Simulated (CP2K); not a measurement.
# NEXAFS of methylammonium from linear-response TDDFT, part 3 of 3

Aim: the absorption lines of gas-phase methylammonium (C K and N K edges), atom by atom, and how they depend on functional, basis and the core-level correction.

CP2K 2026.2; core excitations of methylammonium by linear-response TDDFT with core-valence separation.

So far. Step 8 (Another functional, N K edge): Against PBEh(45%) in aug-cc-pVTZ, the leading line moves by +5.00 eV, to 406.57 eV; the strength of N2's goes from 0.0440 to 0.0530. Step 9 (GW2X on another functional, C K edge): Against PBEh(45%) in aug-cc-pVTZ, the leading line moves by +4.53 eV, to 288.70 eV. The next line of C1 over the strength cut lies 2.18 eV higher, against 1.58.

### Step 10. Another basis, N K edge

Level of this step: core excitations by linear-response TDDFT with core-valence separation, all-electron GAPW, PBEh(45%) (CP2K).

Changed: basis from aug-cc-pVTZ to pc-1.

The input, run.inp:

```
&GLOBAL
  PROJECT mol
  RUN_TYPE ENERGY
  PRINT_LEVEL LOW
  PREFERRED_DIAG_LIBRARY SCALAPACK
&END GLOBAL
&FORCE_EVAL
  &DFT
    BASIS_SET_FILE_NAME EMSL_BASIS_SETS
    POTENTIAL_FILE_NAME POTENTIAL
    AUTO_BASIS RI_XAS MEDIUM
    CHARGE 1
    &MGRID
      CUTOFF 300
      REL_CUTOFF 50
      NGRIDS 5
    &END MGRID
    &QS
      METHOD GAPW
    &END QS
    &POISSON
      PERIODIC NONE
      PSOLVER WAVELET
    &END POISSON
    &SCF
      SCF_GUESS ATOMIC
      EPS_SCF 1.0E-07
      MAX_SCF 60
    &END SCF
    &XC
      &XC_FUNCTIONAL
        &HYB_GGA_XC_PBEH
          _BETA 0.45
        &END HYB_GGA_XC_PBEH
      &END XC_FUNCTIONAL
      &HF
        FRACTION 0.45
        &MEMORY
          MAX_MEMORY 3600
        &END MEMORY
      &END HF
    &END XC
    &XAS_TDP
      &DONOR_STATES
        DEFINE_EXCITED BY_INDEX
        ATOM_LIST 2
        STATE_TYPES 1s
        N_SEARCH 2
        LOCALIZE
      &END DONOR_STATES
      TAMM_DANCOFF T
      N_EXCITED 30
      GRID N 150 200
      &KERNEL
        RI_REGION 3
        &XC_FUNCTIONAL
          &HYB_GGA_XC_PBEH
            _BETA 0.45
          &END HYB_GGA_XC_PBEH
        &END XC_FUNCTIONAL
        &EXACT_EXCHANGE
          FRACTION 0.45
        &END EXACT_EXCHANGE
      &END KERNEL
    &END XAS_TDP
    &LOCALIZE
    &END LOCALIZE
  &END DFT
  &SUBSYS
    &CELL
      ABC 11 11 11
      PERIODIC NONE
    &END CELL
    &TOPOLOGY
      &CENTER_COORDINATES
      &END CENTER_COORDINATES
    &END TOPOLOGY
    &COORD
      C    -0.762023    0.103998   -0.017708
      N     0.738509   -0.099751    0.019047
      H    -1.184818   -0.580256   -0.759163
      H    -0.963600    1.142562   -0.294631
      H    -1.162767   -0.113761    0.976409
      H     0.981338   -1.068691    0.272795
      H     1.189758    0.524030    0.703694
      H     1.163603    0.091869   -0.900444
    &END COORD
    &KIND C
      BASIS_SET pc-1
      POTENTIAL ALL
    &END KIND
    &KIND N
      BASIS_SET pc-1
      POTENTIAL ALL
    &END KIND
    &KIND H
      BASIS_SET pc-1
      POTENTIAL ALL
    &END KIND
  &END SUBSYS
&END FORCE_EVAL
```

On the command line:

```bash
OMP_NUM_THREADS=2 cp2k.psmp -i run.inp -o run.out
```

Numbers of over 12 decimals in the logs are rounded to 6 here.

Output:

```text
 [... SCF ...]
 Total energy:                                               -96.088826
 [...]
  # Start of calculations for donor state of type 1s for atom   2 of kind N
    The following localized MO(s) have been associated with the donor state(s)
    based on the overlap with the components of a minimal STO basis:
                                             Spin   MO index     overlap(sum)
                                                1          1          0.99918
    The next best overlap for spin 1 is 0.00000 for MO with index    1
    Mulliken population analysis retricted to the associated MO(s) yields:
                                                  Spin  MO index     charge
                                                     1         1      1.000
    Calculations done:
    First singlet XAS excitation energy (eV):                400.700764
  !===========================================================================!
  !     End of TDDFPT driven X-rays absorption spectroscopy calculations      !
  !===========================================================================!
 ENERGY| Total FORCE_EVAL ( QS ) energy [hartree]            -96.088826
```

Elapsed: 14 s, on 2 threads of Arm Neoverse V2, shared host; peak memory 0.98 GiB.

Against PBEh(45%) in aug-cc-pVTZ, the leading line moves by +0.05 eV, to 401.62 eV; the strength of N2's goes from 0.0440 to 0.0476.

```csv
atom,energy (eV),states,"strength, one atom"
N2 (bonded to C and 3 H),400.70,1,0.0059
,401.62,1,0.0476
,401.63,1,0.0475
,402.34,1,0.0460
```

### Step 11. Another basis, C K edge

Changed: basis from aug-cc-pVTZ to pc-2.

The input, run.inp:

```
&GLOBAL
  PROJECT mol
  RUN_TYPE ENERGY
  PRINT_LEVEL LOW
  PREFERRED_DIAG_LIBRARY SCALAPACK
&END GLOBAL
&FORCE_EVAL
  &DFT
    BASIS_SET_FILE_NAME EMSL_BASIS_SETS
    POTENTIAL_FILE_NAME POTENTIAL
    AUTO_BASIS RI_XAS MEDIUM
    CHARGE 1
    &MGRID
      CUTOFF 300
      REL_CUTOFF 50
      NGRIDS 5
    &END MGRID
    &QS
      METHOD GAPW
    &END QS
    &POISSON
      PERIODIC NONE
      PSOLVER WAVELET
    &END POISSON
    &SCF
      SCF_GUESS ATOMIC
      EPS_SCF 1.0E-07
      MAX_SCF 60
    &END SCF
    &XC
      &XC_FUNCTIONAL
        &HYB_GGA_XC_PBEH
          _BETA 0.45
        &END HYB_GGA_XC_PBEH
      &END XC_FUNCTIONAL
      &HF
        FRACTION 0.45
        &MEMORY
          MAX_MEMORY 3600
        &END MEMORY
      &END HF
    &END XC
    &XAS_TDP
      &DONOR_STATES
        DEFINE_EXCITED BY_INDEX
        ATOM_LIST 1
        STATE_TYPES 1s
        N_SEARCH 2
        LOCALIZE
      &END DONOR_STATES
      TAMM_DANCOFF T
      N_EXCITED 30
      GRID C 150 200
      &KERNEL
        RI_REGION 3
        &XC_FUNCTIONAL
          &HYB_GGA_XC_PBEH
            _BETA 0.45
          &END HYB_GGA_XC_PBEH
        &END XC_FUNCTIONAL
        &EXACT_EXCHANGE
          FRACTION 0.45
        &END EXACT_EXCHANGE
      &END KERNEL
    &END XAS_TDP
    &LOCALIZE
    &END LOCALIZE
  &END DFT
  &SUBSYS
    &CELL
      ABC 11 11 11
      PERIODIC NONE
    &END CELL
    &TOPOLOGY
      &CENTER_COORDINATES
      &END CENTER_COORDINATES
    &END TOPOLOGY
    &COORD
      C    -0.762023    0.103998   -0.017708
      N     0.738509   -0.099751    0.019047
      H    -1.184818   -0.580256   -0.759163
      H    -0.963600    1.142562   -0.294631
      H    -1.162767   -0.113761    0.976409
      H     0.981338   -1.068691    0.272795
      H     1.189758    0.524030    0.703694
      H     1.163603    0.091869   -0.900444
    &END COORD
    &KIND C
      BASIS_SET pc-2
      POTENTIAL ALL
    &END KIND
    &KIND N
      BASIS_SET pc-2
      POTENTIAL ALL
    &END KIND
    &KIND H
      BASIS_SET pc-2
      POTENTIAL ALL
    &END KIND
  &END SUBSYS
&END FORCE_EVAL
```

Output:

```text
 [... SCF ...]
 Total energy:                                               -96.151948
 [...]
  # Start of calculations for donor state of type 1s for atom   1 of kind C
    The following localized MO(s) have been associated with the donor state(s)
    based on the overlap with the components of a minimal STO basis:
                                             Spin   MO index     overlap(sum)
                                                1          2          0.99779
    The next best overlap for spin 1 is 0.00000 for MO with index    1
    Mulliken population analysis retricted to the associated MO(s) yields:
                                                  Spin  MO index     charge
                                                     1         2      0.998
    Calculations done:
    First singlet XAS excitation energy (eV):                284.137306
  !===========================================================================!
  !     End of TDDFPT driven X-rays absorption spectroscopy calculations      !
  !===========================================================================!
 ENERGY| Total FORCE_EVAL ( QS ) energy [hartree]            -96.151948
```

Run time: 25 s. Hardware: 2 threads; peak memory 1.3 GiB; 43 s of CPU time.

Against PBEh(45%) in aug-cc-pVTZ, the leading line moves by -0.03 eV, to 284.14 eV.

```csv
atom,energy (eV),states,"strength, one atom"
C1 (bonded to N and 3 H),284.14,1,0.0463
,285.76,1,0.0096
,286.60,2,0.0670
,287.29,1,0.0157
```

### Step 12. The C K edge level by level

```csv
level,exact exchange (%),C1 (eV)
PBEh(45%),45,284.17
PBEh(60%),60,288.20
PBEh(45%) + GW2X,45,290.04
PBEh(60%) + GW2X,60,288.70
```

Leading lines.

### Step 13. The N K edge level by level

```csv
level,exact exchange (%),N2 (eV)
PBEh(45%),45,401.57*
PBEh(60%),60,406.57*
PBEh(45%) + GW2X,45,406.41*
```

Leading lines; a star marks one with a weaker line over the strength cut below it.

### Step 14. Results

| Item | Value |
| --- | --- |
| C 1s ionisation energy, PBEh(45%) + GW2X | C1 298.68 eV |
| N 1s ionisation energy, PBEh(45%) + GW2X | N2 414.47 eV |
| C K edge, leading lines, PBEh(45%) + GW2X | C1 290.04 eV |
| N K edge, leading lines, PBEh(45%) + GW2X | N2 406.41 eV |

**Reading.** With GW2X the ionisation energy of C1 follows the functional less (298.68 and 298.87 eV) than the term value does (8.64 and 10.17 eV). At the C K edge the leading line of C1 moves from 284.2 eV (PBEh(45%)) to 288.2 eV (PBEh(60%)); with GW2X it lies at 290.0 eV (PBEh(45%)) and 288.7 eV (PBEh(60%)). Lines are vertical, at one geometry, with no vibrational structure. GW2X ionisation energies and lines can be off by 1 to 2 eV either way, and a good line position may hide errors that cancel. These values hold no scalar relativity, about 0.1 eV for C 1s. Rydberg lines, and the discretised continuum above threshold, depend on the basis and the box. The ion (charge +1) is isolated, with no counter-ion or solvent.

[Banner, clock and machine lines of the logs are left out without a mark of their own.]

[Logs are printed without paths, hosts, clocks, repeated set-up lines and the standing remarks that a program may print on its own settings, such as how far it seeks lower states.]

[Hosts, paths, dates, database ids (printed as entryN), source tags and the programs' standing remarks are cut or masked in the printed files.]
